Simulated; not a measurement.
# Simulated STM of Pd(110) with every second atom of each close-packed row removed, part 2 of 3

Aim: Tersoff-Hamann images and vacuum spectra of Pd(110) with every second atom of each close-packed row removed.

Plane-wave DFT, PBE-D3(BJ), built-in PAW (the session's first sound run).

So far, work function, upper face (eV): step 2 (relaxation) 4.67.

### Step 3. Images and spectra

This step: plane-wave DFT, PBE-D3(BJ), built-in PAW; Tersoff-Hamann images.

In the Tersoff-Hamann model the current follows the density of the states between the Fermi level and the bias, at the tip's place. That density is a faint tail, so the mesh is dense, empty bands are added and converged tightly, and narrow windows give the spectrum.

The input, input.yaml:

```yaml
crystal:
  lattice:
    - [3.89, 0.0, 0.0]
    - [0.0, 5.5012907576, 0.0]
    - [0.0, 0.0, 22.5012907576]
  atoms:
    - { symbol: Pd, position: [0.0, 0.0, 0.377756107] }
    - { symbol: Pd, position: [0.0, 0.5, 0.377756107] }
    - { symbol: Pd, position: [0.5, 0.25, 0.4388780535] }
    - { symbol: Pd, position: [0.5, 0.75, 0.4388780535] }
    - { symbol: Pd, position: [0.0, 0.0, 0.4981705567] }
    - { symbol: Pd, position: [0.0, 0.5, 0.5041004864] }
    - { symbol: Pd, position: [0.5, 0.2545636755, 0.5634368104] }
    - { symbol: Pd, position: [0.5, 0.7454363245, 0.5634368104] }
    - { symbol: Pd, position: [0.0, 0.0, 0.6161380999] }
kpoints:
  mp_grid: { grid: [16, 12, 1] }
hamiltonian:
  xc: pbe
  dispersion: d3bj
scf:
  occupations: { method: fermi_dirac, width: 0.05 }
  convergence: { dr2_threshold: 1.0e-09 }
  n_extra_bands: 20
efield:
  axis: 3
  dipole_correction: true
  ramp_position: 0.97
  ramp_width: 0.06
output:
  band_densities:
    - { e_range: [-0.2, 0] }
    - { e_range: [-0.7, 0] }
    - { e_range: [-1.5, 0] }
    - { e_range: [0, 0.2] }
    - { e_range: [0, 0.7] }
    - { e_range: [0, 1.5] }
    - { e_range: [-2.0, -1.8] }
    - { e_range: [-1.8, -1.6] }
    - { e_range: [-1.6, -1.4] }
    - { e_range: [-1.4, -1.2] }
    - { e_range: [-1.2, -1.0] }
    - { e_range: [-1.0, -0.8] }
    - { e_range: [-0.8, -0.6] }
    - { e_range: [-0.6, -0.4] }
    - { e_range: [-0.4, -0.2] }
    - { e_range: [0.2, 0.4] }
    - { e_range: [0.4, 0.6] }
    - { e_range: [0.6, 0.8] }
    - { e_range: [0.8, 1.0] }
    - { e_range: [1.0, 1.2] }
    - { e_range: [1.2, 1.4] }
    - { e_range: [1.4, 1.6] }
    - { e_range: [1.6, 1.8] }
    - { e_range: [1.8, 2.0] }
  band_residual_tolerance: 0.0001
  dos: { projected: true, e_range: [-5, 4] }
  write_potential: true
  write_density: true
  volumetric_format: npy
```

Command:

```console
> dft run input.yaml --threads 4 --pin off --max-ram 6144MiB --backend cpu --events-out ev --progress --plain --runs-dir out
```

Numbers of over 12 decimals in the logs are rounded to 6 here.

What it wrote:

```text
[...]
Crystal: 9 atoms, lattice volume = 481.528 Å³
Basis set: ecut = 420 eV, 9453 PW (Γ)
Bands: 101, of which v1, the nominal top of the filled ones, is band 81 counted from 1 (80 counted from 0)
Symmetry: 4 space group operations
[...]
k-points: 63 of 192
[...]
SCF iter   1: F=—  HF=-62754.939054 eV  |F-HF|=—  |Δ(HF+E_count)|=         —  Δρ=7.19e-3  dr2=7.56e-1  ethr=1.77e-3  p=-0.001 e·Å  D=-4.90e-4 V/Å  ΔV_dip=0.01 eV  dr2_dipole=4.89e-2  V_vac-E_F(+/−)=4.61/4.60 eV  ⟨swp⟩=8.3  Hψ=29521  notcnv=0  defer=202
[...]
SCF iter  15: F=-62754.907874 eV  HF=-62754.907874 eV  |F-HF|=2.33e-10  |Δ(HF+E_count)|=  7.28e-12  Δρ=1.24e-7  dr2=1.56e-10  ethr=1.00e-12  p=0.017 e·Å  D=6.22e-3 V/Å  ΔV_dip=-0.14 eV  dr2_dipole=2.37e-11  V_vac-E_F(+/−)=4.69/4.83 eV  ⟨swp⟩=20.5  Hψ=29795  notcnv=0
SCF 1 converged in 15 iterations: F = -62754.907874 eV  dr2 = 1.56e-10
[...]
WARN: The output density's exchange-correlation potential varies sharply where the density is thin. Do not read a vacuum level from v_tot or v_xc, or from such a field of the output density. On a cell that repeats whose density bears no net charge and no dipole along the vacuum's axis use v_es (v_loc + v_h of the components); under efield.dipole_correction with no amplitude use v_es + v_field, which holds any externa [...]
SCF converged after 15 iterations
Free energy (F): -62754.907874 eV
[...]
Internal energy: -62754.746203 eV  (E = F + TS)
E sigma→0 (E₀):  -62754.827039 eV
Entropy (-TS):   -0.161671 eV (-17.963 meV/atom)
Fermi energy:    1.985335 eV
Dipole field:    D = 0.006214 V/Å  (p = 0.016536 e·Å, saw-weighted, corrected)
Work function:   Φ+ = 4.6913 eV   Φ− = 4.8311 eV
[...]
--- Band table (eV; the first three rows and the last of 63) ---
  k-point 0: bands = [... 77 lower, 1.7961, 1.8845, 1.9406, 2.0503, 2.1610, 2.4432, 2.6113, 4.5193, ... 16 higher]
  k-point 1: bands = [... 77 lower, 1.8445, 1.8627, 1.9185, 2.0532, 2.1393, 2.4241, 2.6304, 3.8083, ... 16 higher]
  k-point 2: bands = [... 77 lower, 1.7741, 1.8621, 1.9260, 2.0505, 2.0950, 2.3907, 2.6719, 3.0628, ... 16 higher]
  k-point 62: bands = [... 77 lower, 1.3700, 1.4799, 1.5594, 1.8292, 2.8610, 2.8667, 3.0005, 3.0832, ... 16 higher]
--- Band densities, each state counted as filled ---
  window                                       electrons  max residual (eV)  cut levels
  e_range: [-0.2, 0]                            4.343750             2.7e-6           0
  e_range: [-0.7, 0]                           17.250000             2.8e-6           0
  e_range: [-1.5, 0]                           33.895833             2.9e-6           0
  e_range: [0, 0.2]                             3.041667             1.4e-5           0
  e_range: [0, 0.7]                             5.156250             4.4e-5           0
  e_range: [0, 1.5]                             7.343750             4.4e-5           0
  e_range: [-2, -1.8]                           3.468750             2.9e-6           0
  e_range: [-1.8, -1.6]                         3.781250             2.9e-6           0
  e_range: [-1.6, -1.4]                         4.072917             2.9e-6           0
  e_range: [-1.4, -1.2]                         3.687500             2.7e-6           0
  e_range: [-1.2, -1]                           4.427083             2.8e-6           0
  e_range: [-1, -0.8]                           4.072917             2.7e-6           0
  e_range: [-0.8, -0.6]                         4.458333             2.8e-6           0
  e_range: [-0.6, -0.4]                         5.322917             2.6e-6           0
  e_range: [-0.4, -0.2]                         5.114583             2.8e-6           0
  e_range: [0.2, 0.4]                           1.322917             1.6e-5           0
  e_range: [0.4, 0.6]                           0.364583             1.3e-5           0
  e_range: [0.6, 0.8]                           0.760417             4.4e-5           0
  e_range: [0.8, 1]                             0.510417             3.2e-5           0
  e_range: [1, 1.2]                             0.562500             2.8e-5           0
  e_range: [1.2, 1.4]                           0.562500             3.8e-5           0
  e_range: [1.4, 1.6]                           0.510417             3.1e-5           0
  e_range: [1.6, 1.8]                           0.375000             3.2e-5           0
  e_range: [1.8, 2]                             0.729167             2.2e-5           0
```

Wall time 45 s (4 threads of AMD EPYC 9R45 (Zen 5), shared host); peak memory 3.4 GiB.

Numbers from this step:

```
energy at zero smearing        : -62754.8270 eV
work function, upper face      : 4.691 eV
work function, lower face      : 4.831 eV
dipole along the normal        : 0.01654 e·Å
decay constant at -0.2 V       : 1.317 Å⁻¹
decay constant at -0.7 V       : 1.246 Å⁻¹
decay constant at -1.5 V       : 1.273 Å⁻¹
decay constant at +0.2 V       : 1.275 Å⁻¹
decay constant at +0.7 V       : 1.069 Å⁻¹
decay constant at +1.5 V       : 1.029 Å⁻¹
step between the vacuum levels : -0.1398 eV
```

Tip height over the top atom over a1 and a2. Constant current at the density 1.097e-05 e/Å^3, sample bias +0.7 V.

Ten even steps from '_' (3.64 Å) to '@' (4.22 Å):
```
@@@@@@@@@@@@@@@@%%%%%%%%%%%%%%%%%%%%%%%%@@@@@@@@@@@@@@
@@@@@@@@@@@@%%%%%%%%%%%%########%%%%%%%%%%%%@@@@@@@@@@
%%%%%%%%%%%%%%%%########################%%%%%%%%%%%%%%
################************************##############
**************++++++++++++++++++++++++++++************
++++++++++============------------============++++++++
------------------::::::::::::::::::::----------------
::::::::::::::............................::::::::::::
..............____________________________............
..........____________________________________........
..............____________________________............
::::::::::::::............................::::::::::::
------------------::::::::::::::::::::----------------
++++++++++============------------============++++++++
**************++++++++++++++++++++++++++++************
################************************##############
%%%%%%%%%%%%%%%%########################%%%%%%%%%%%%%%
@@@@@@@@@@@@%%%%%%%%%%%%########%%%%%%%%%%%%@@@@@@@@@@
@@@@@@@@@@@@@@@@%%%%%%%%%%%%%%%%%%%%%%%%@@@@@@@@@@@@@@
@@@@@@@@@@@@@@@@@@%%%%%%%%%%%%%%%%%%%%@@@@@@@@@@@@@@@@
```
Columns: a1 from 0 to 0.963; rows upwards: a2 from 0 to 0.95.

Tip height over the top atom over a1 and a2. Constant current at the density 1.116e-03 e/Å^3, sample bias +1.5 V.

Ten even steps from '0' (1.71 Å) to '9' (2.90 Å):
```
999999988887777778888999999
999999888877777777888899999
888888877777666677777888888
888777776666655666667777788
766666665555444455556666666
555555444443333334444455555
443333333222222222233333334
222221111111111111111112222
000000000000000000000000000
000000000000000000000000000
000000000000000000000000000
222221111111111111111112222
443333333222222222233333334
555555444443333334444455555
766666665555444455556666666
888777776666655666667777788
888888877777666677777888888
999999888877777777888899999
999999988887777778888999999
999999998888777788889999999
```
Columns: a1 from 0 to 0.963; rows upwards: a2 from 0 to 0.95.

Tip height over the top atom over a1 and a2. Constant current at the density 7.720e-05 e/Å^3, sample bias -0.2 V.

Ten even steps from '_' (1.57 Å) to '@' (2.97 Å):
```
@@@@@@@@@@@@%%%%####****++++++++****####%%%%@@@@@@@@@@
@@@@@@@@@@%%%%%%####**++++++++++++**####%%%%%%@@@@@@@@
@@@@%%%%%%%%######**++++========++++**######%%%%%%%%@@
%%%%%%%%######****++++============++++****######%%%%%%
########******++++====------------====++++******######
++++++++++++======----::::::::::::----======++++++++++
========--------::::::............::::::--------======
::::::::::::................................::::::::::
______________________________________________________
______________________________________________________
______________________________________________________
::::::::::::................................::::::::::
========--------::::::............::::::--------======
++++++++++++======----::::::::::::----======++++++++++
########******++++====------------====++++******######
%%%%%%%%######****++++============++++****######%%%%%%
@@@@%%%%%%%%######**++++========++++**######%%%%%%%%@@
@@@@@@@@@@%%%%%%####**++++++++++++**####%%%%%%@@@@@@@@
@@@@@@@@@@@@%%%%####****++++++++****####%%%%@@@@@@@@@@
@@@@@@@@@@@@%%%%%%##****++++++++****##%%%%%%@@@@@@@@@@
```
Columns: a1 from 0 to 0.963; rows upwards: a2 from 0 to 0.95.

Tip height over the top atom over a1 and a2. Constant current at the density 7.464e-06 e/Å^3, sample bias -0.7 V.

Ten even steps from '_' (3.64 Å) to '@' (4.24 Å):
```
@@@@@@@@@@@@%%%%%%####################%%%%%%@@@@@@@@@@
@@@@@@@@@@%%%%%%########********########%%%%%%@@@@@@@@
%%%%%%%%%%%%########****************########%%%%%%%%%%
##############******++++++++++++++++******############
**************++++++================++++++************
++++++++++==========----------------==========++++++++
======----------::::::::::::::::::::::::----------====
::::::::::::::............................::::::::::::
..............____________________________............
........________________________________________......
..............____________________________............
::::::::::::::............................::::::::::::
======----------::::::::::::::::::::::::----------====
++++++++++==========----------------==========++++++++
**************++++++================++++++************
##############******++++++++++++++++******############
%%%%%%%%%%%%########****************########%%%%%%%%%%
@@@@@@@@@@%%%%%%########********########%%%%%%@@@@@@@@
@@@@@@@@@@@@%%%%%%####################%%%%%%@@@@@@@@@@
@@@@@@@@@@@@@@%%%%%%################%%%%%%@@@@@@@@@@@@
```
Columns: a1 from 0 to 0.963; rows upwards: a2 from 0 to 0.95.

Density over a1 and a2. Constant height 4 Å over the top atom, sample bias -0.7 V.

Values in units of 1e-5 e/Å³, 12 rows by 16 columns, each cell a mean:
```
1.4 1.3 1.3 1.2 1.1 1.0 0.9 0.9 0.9 0.9 1.0 1.0 1.1 1.2 1.3 1.3
1.2 1.1 1.1 1.0 1.0 0.9 0.8 0.8 0.8 0.8 0.8 0.9 1.0 1.1 1.1 1.2
0.9 0.9 0.9 0.8 0.8 0.7 0.7 0.6 0.6 0.7 0.7 0.7 0.8 0.8 0.9 0.9
0.6 0.6 0.6 0.6 0.6 0.5 0.5 0.5 0.5 0.5 0.5 0.5 0.6 0.6 0.6 0.6
0.5 0.5 0.5 0.4 0.4 0.4 0.4 0.4 0.4 0.4 0.4 0.4 0.4 0.5 0.5 0.5
0.4 0.4 0.4 0.4 0.4 0.4 0.4 0.3 0.3 0.3 0.4 0.4 0.4 0.4 0.4 0.4
0.4 0.4 0.4 0.4 0.4 0.4 0.4 0.4 0.4 0.4 0.4 0.4 0.4 0.4 0.4 0.4
0.6 0.6 0.6 0.5 0.5 0.5 0.5 0.5 0.4 0.5 0.5 0.5 0.5 0.5 0.6 0.6
0.8 0.8 0.8 0.7 0.7 0.6 0.6 0.6 0.6 0.6 0.6 0.6 0.7 0.7 0.8 0.8
1.1 1.1 1.0 1.0 0.9 0.8 0.8 0.7 0.7 0.7 0.8 0.8 0.9 1.0 1.0 1.1
1.3 1.3 1.2 1.1 1.0 1.0 0.9 0.9 0.8 0.9 0.9 1.0 1.1 1.2 1.2 1.3
1.4 1.4 1.3 1.2 1.1 1.0 1.0 0.9 0.9 0.9 1.0 1.1 1.2 1.3 1.4 1.4
```
Columns: a1 from 0 to 0.963; rows upwards: a2 from 0 to 0.95.

Table of local density of states 4 A over the top atom by energy, zero at the Fermi level; values in e/(Å³ eV):

```tsv
energy (eV)	mean over the cell	over Pd (atom 9)
-1.90	1.5e-6	2.5e-6
-1.70	3.0e-6	5.4e-6
-1.50	2.0e-6	3.0e-6
-1.30	2.0e-6	3.9e-6
-1.10	5.2e-6	8.0e-6
-0.90	5.8e-6	1.0e-5
-0.70	1.2e-5	2.0e-5
-0.50	1.3e-5	2.4e-5
-0.30	1.1e-5	2.0e-5
-0.10	7.4e-6	1.9e-5
0.10	7.0e-6	1.7e-5
0.30	3.2e-6	5.2e-6
0.50	3.0e-6	4.9e-6
0.70	9.2e-5	1.5e-4
0.90	3.5e-5	5.9e-5
1.10	6.0e-5	9.6e-5
1.30	6.1e-5	1.0e-4
1.50	5.3e-5	9.6e-5
1.70	2.7e-5	4.8e-5
1.90	5.1e-5	7.7e-5
```

States from 0 to 1.5 eV. The planar mean of the window's density by height over the top atom:

```tsv
height over the top atom (Å)	planar mean of the window's density (e/Å³)
1.50	0.00676
1.75	0.00443
2.00	0.00283
2.25	0.00179
2.50	0.00112
2.75	6.9e-4
3.00	4.2e-4
3.25	2.6e-4
3.50	1.5e-4
3.75	9.3e-5
4.00	5.6e-5
4.25	3.3e-5
4.50	2.0e-5
4.75	1.2e-5
5.00	6.9e-6
5.25	4.1e-6
5.50	2.4e-6
5.75	1.4e-6
6.00	8.5e-7
6.25	5.1e-7
6.50	3.0e-7
6.75	1.8e-7
7.00	1.1e-7
```

Projected DOS per atom over height of the atomic layer and energy from the Fermi level. Layers: Pd2 Pd2 Pd2 Pd2 Pd from below.

Values in states/eV, 22 rows by 5 columns, each cell a mean:
```
0.01 0.02 0.01 0.02 0.01
0.01 0.02 0.01 0.01 0.01
0.02 0.03 0.02 0.03 0.02
0.02 0.03 0.02 0.02 0.02
0.03 0.03 0.03 0.03 0.02
0.03 0.03 0.03 0.03 0.02
0.06 0.05 0.06 0.04 0.05
0.07 0.07 0.09 0.05 0.07
0.14 0.18 0.23 0.31 0.35
1.67 1.68 1.61 1.41 1.32
3.30 2.54 2.07 2.76 2.78
2.77 1.87 1.43 2.66 3.19
2.54 1.71 1.92 1.98 3.52
3.04 1.38 1.98 1.74 3.06
2.25 1.69 1.80 1.99 2.36
2.40 2.30 1.89 2.37 1.86
1.93 1.94 1.67 2.21 2.17
1.72 2.42 1.55 2.03 1.46
0.93 1.96 1.71 1.64 0.88
0.75 1.68 2.54 1.39 0.59
0.56 2.27 3.05 1.35 0.54
0.18 0.52 0.66 0.34 0.13
```
Columns: height of the atomic layer (Å) from 8.5 to 13.9 (not evenly spaced); rows upwards: energy from the Fermi level (eV) from -4.97 to 3.92.

Band density in the cb plane at fractional x = 0.000, with atoms of Pd within 0.2 Å of it.

Values in Å⁻³, 8 rows by 16 columns, each cell a mean:
```
0.00 0.00 0.00 0.00 0.01 0.15 0.09 0.03 0.19 0.04 0.08 0.13 0.02 0.00 0.00 0.00
0.00 0.00 0.00 0.00 0.00 0.01 0.01 0.00 0.02 0.00 0.00 0.01 0.00 0.00 0.00 0.00
0.00 0.00 0.00 0.00 0.00 0.04 0.02 0.00 0.04 0.01 0.00 0.00 0.00 0.00 0.00 0.00
0.00 0.00 0.00 0.00 0.02 0.20 0.12 0.01 0.19 0.06 0.00 0.00 0.00 0.00 0.00 0.00
0.00 0.00 0.00 0.00 0.01 0.16 0.09 0.01 0.16 0.05 0.00 0.00 0.00 0.00 0.00 0.00
0.00 0.00 0.00 0.00 0.00 0.02 0.01 0.00 0.02 0.01 0.00 0.00 0.00 0.00 0.00 0.00
0.00 0.00 0.00 0.00 0.00 0.03 0.02 0.00 0.05 0.01 0.01 0.03 0.01 0.00 0.00 0.00
0.00 0.00 0.00 0.00 0.02 0.20 0.12 0.05 0.28 0.07 0.12 0.19 0.03 0.00 0.00 0.00
```
Columns run along c (16.0 Å, from fractional 0.13 to 0.84 of the cell), rows up along b (5.5 Å). Atoms in or near the plane, at fractional coordinates: Pd at (0.38, 0.00), Pd at (0.38, 0.50), Pd at (0.50, 0.00), Pd at (0.50, 0.50), Pd at (0.62, 0.00).

Band density in the cb plane at fractional x = 0.000, with atoms of Pd within 0.2 Å of it.

Ten steps, logarithmic in the rise over the least value, from '0' (0.0 Å⁻³) to '9' (1.5 Å⁻³), each cell a mean:
```
00000000000125899852268886315899752100000000
00000000000124677631146764213677642100000000
00000000000012333310013332001345421000000000
00000000000011112110001111000122210000000000
00000000000012344320012432100001000000000000
00000000000124677641135775310000000000000000
00000000000136899862157887521000000000000000
00000000000246999962158888521000000000000000
00000000000135788752146876420000000000000000
00000000000123455431024553210000000000000000
00000000000011222210001221000011110000000000
00000000000011222210012221001233321000000000
00000000000013455421135553102566531000000000
00000000000125788741257875214788742100000000
00000000000135899852368986325899853100000000
```
Columns run along c (16.0 Å, from fractional 0.13 to 0.84 of the cell), rows up along b (5.5 Å). Atoms in or near the plane, at fractional coordinates: Pd at (0.38, 0.00), Pd at (0.38, 0.50), Pd at (0.50, 0.00), Pd at (0.50, 0.50), Pd at (0.62, 0.00).

(Part 2 of 3 ends here.)

[Logs are printed without paths, hosts, clocks, repeated set-up lines and the standing remarks that a program may print on its own settings, such as how far it seeks lower states.]

[Hosts, paths, dates, database ids (printed as entryN), source tags and the programs' standing remarks are cut or masked in the printed files.]
